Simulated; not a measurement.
# Calculated records

```json
{"subject": "The Hf2COF MXene monolayer between two gates", "lattice_ang": [[3.2103, 0.0, -0.0], [-1.6052, 2.7802, 0.0], [0.0, 0.0, 39.6924]], "atoms": [["F", 0.3333, 0.6667, 0.4384], ["Hf", 0.6667, 0.3333, 0.4716], ["C", 0.0, 1.0, 0.5019], ["Hf", 0.3333, 0.6667, 0.5371], ["O", 0.6667, 0.3333, 0.5616]], "method": "plane-wave DFT, PBEsol-D3(BJ), built-in PAW (and 2 further levels or steps)", "program": "unnamed code", "settings_of_one_run": "cutoff 420 eV, 54×54×1 k-mesh, Fermi-Dirac occupations, smearing width 0.02585 eV, 1 layers, stack Hf2COF MXene monolayer, gates two, alike, added electrons 0, PAW set soft 2, distance from the layer to a gate 5 Å", "cost": "10 runs, 22 min in all on 8 threads of Intel Xeon Platinum 8259CL at 2.50GHz (Skylake/Cascade Lake), shared host (the runs of this entry)", "notes": "The program’s warnings: xc potential rough in thin density. The first relaxation ran with spin and lost its moment, and the later runs have none; other magnetic states were not tried. Spin-orbit coupling is left out, which matters for the bands of elements this heavy. The MXene’s terminations sit over the metal atoms of its far layer; the site over carbon or nitrogen, which some compounds prefer, was not run.", "results": {"gap_with_uncharged_gates": "none", "gate_voltage_at_6x1e13_holes_per_cm2": "-2.54 V", "gate_voltage_at_6x1e13_electrons_per_cm2": "+2.53 V", "total_capacitance_near_4x1e13_holes_per_cm2": "3.78 µF/cm²"}}
```

[Logs are printed without paths, hosts, clocks, repeated set-up lines and the standing remarks that a program may print on its own settings, such as how far it seeks lower states.]

[Hosts, paths, dates, database ids (printed as entryN), source tags and the programs' standing remarks are cut or masked in the printed files.]

[Maps of the electrostatic potential energy from the program leave out the sawtooth potential of an applied field or a dipole correction, so their vacuum need not be flat; planar profiles and work functions include it.]
